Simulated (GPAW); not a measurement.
### The basis that the transmission of a carbon nanotube (3, 3); a Li atom over a ring needs

The cell holds 145 atoms: 144 C and 1 Li. Its edges and angles: a = 12.068 Å, b = 12.068 Å, c = 29.514 Å, α = 90.0°, β = 90.0°, γ = 90.0°. Regions: left lead, 60 atoms (60 C); channel, 25 atoms (24 C and 1 Li); right lead, 60 atoms (60 C). Vacuum lies along a and b. The structure is stacked along c, and the current runs across the ab planes.

* method: GPAW LCAO, PAW setups; Landauer transmission from Green's functions with principal layers (ASE), zero bias (and 1 further level or step)
* program: GPAW 26.7.0
* settings of one run: szp(dzp) basis, PBE, grid spacing 0.2 Å, smearing width 0.1 eV, energies (-2, 2, 0.05) eV, broadening 0.0001 eV, 1×1×3 SCF mesh, 15 k-points along the leads, period 7.37854 Å, temperature 500 K, bias (0.1, 0.2, 0.5, 1, 1.5, 2) V, collinear spin, repeats 2, starting moments on C, summing to 2 μB
* cost: 4 runs, 76 min in all on 1 thread of Arm Neoverse V2, shared host (the runs of this entry)
* notes: The geometry was built from estimated bond lengths and not relaxed, so the numbers describe this model structure. The currents use the zero-bias T(E) throughout, which holds only while the bias is small against the distance to the nearest feature. One magnetic start was tried; another order may lie lower.
* conductance: 2.00 G₀
* transmission at the Fermi level, mean of the spins: 2.00
* thermopower: about 0 (under 1.5 μV/K)

In the szp basis the junction conducts 2.00 G₀ at 500 K, with T = 2.00 as the mean of the two spins at the Fermi level; the sz basis reaches that conductance within 10 %. Measured against the first run (szp), the nearest curve is that of szp-RPBE (r.m.s. 0.17) and the farthest that of sz (2.2).

[Hosts, paths, dates, database ids (printed as entryN), source tags and the programs' standing remarks are cut or masked in the printed files.]
